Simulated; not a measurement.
**Core levels in a random alloy: Al7Pt (Al on 88 % of the Pt sites, one arrangement)**

The structure is orthorhombic, space group Fmmm (No. 69). The conventional cell has a = 7.693 Å, b = 11.242 Å, c = 11.248 Å, α = 90.00°, β = 90.00°, γ = 90.00°. Nearest to Al lie 11 Al at 2.73 to 2.85 Å and 1 Pt at 2.84 Å. Al has 10 Al at 2.70 to 2.93 Å and 2 Pt at 2.80 Å nearest. Al has 1 Pt at 2.62 Å and 11 Al at 2.73 to 2.80 Å nearest. Al has 2 Pt at 2.66 Å and 10 Al at 2.75 to 2.85 Å nearest. Pt has 11 Al at 2.62 to 2.84 Å nearest. It derives from Pt. Farther neighbours are not listed.

| Quantity | Value |
| --- | --- |
| method | DFT, LDA, plane-wave PAW, default files, scalar-relativistic |
| program | unnamed code |
| settings of one run | cutoff 420 eV, 6×6×6 k-mesh, Fermi-Dirac occupations, smearing width 0.08 eV, photon energies (21.2, 100, 1486.7, 8047.8) eV, gaussian fwhm 0.1 eV, lorentzian fwhm at zero 0.1 eV, sample temperature 300 K, light unpolarised, analyser angle 90 deg from the beam (unpolarised) or the polarisation (linear), emission gaussian fwhm 0.3 eV, DOS method Gaussian, paw, PAW set soft 2 |
| cost | 3 runs, 4.1 min in all on 4 threads of Arm Neoverse V2, shared host (the runs of this entry) |
| notes | Spin–orbit coupling is left out, which matters for the heavy atoms here. |
| spread of the Al level over the listed sites | 0.20 eV |
| spread of the Pt level over the listed sites | 0.00 eV |
| strongest listed peak within 13 eV of the zero, at 1486.7 eV | 4.2 eV binding, mostly Pt 5d |
| strongest listed peak within 13 eV of the zero, at 21.2 eV | 4.2 eV binding, mostly Pt 5d |
| Pt 5d centre of the filled part | -4.31 eV (9.0 states an atom) |

Over the listed sites the core levels spread as follows: Al 0.20 eV and Pt 0.00 eV. Among the sites run, the most bound Al 2p level is that of Al16, bonded to 10 Al and 2 Pt; the least bound, 0.20 eV shallower, that of Al8, tied with Al1, bonded to 11 Al and 1 Pt.

[Hosts, paths, dates, database ids (printed as entryN), source tags and the programs' standing remarks are cut or masked in the printed files.]

[Maps of the electrostatic potential energy from the program leave out the sawtooth potential of an applied field or a dipole correction, so their vacuum need not be flat; work functions include it.]
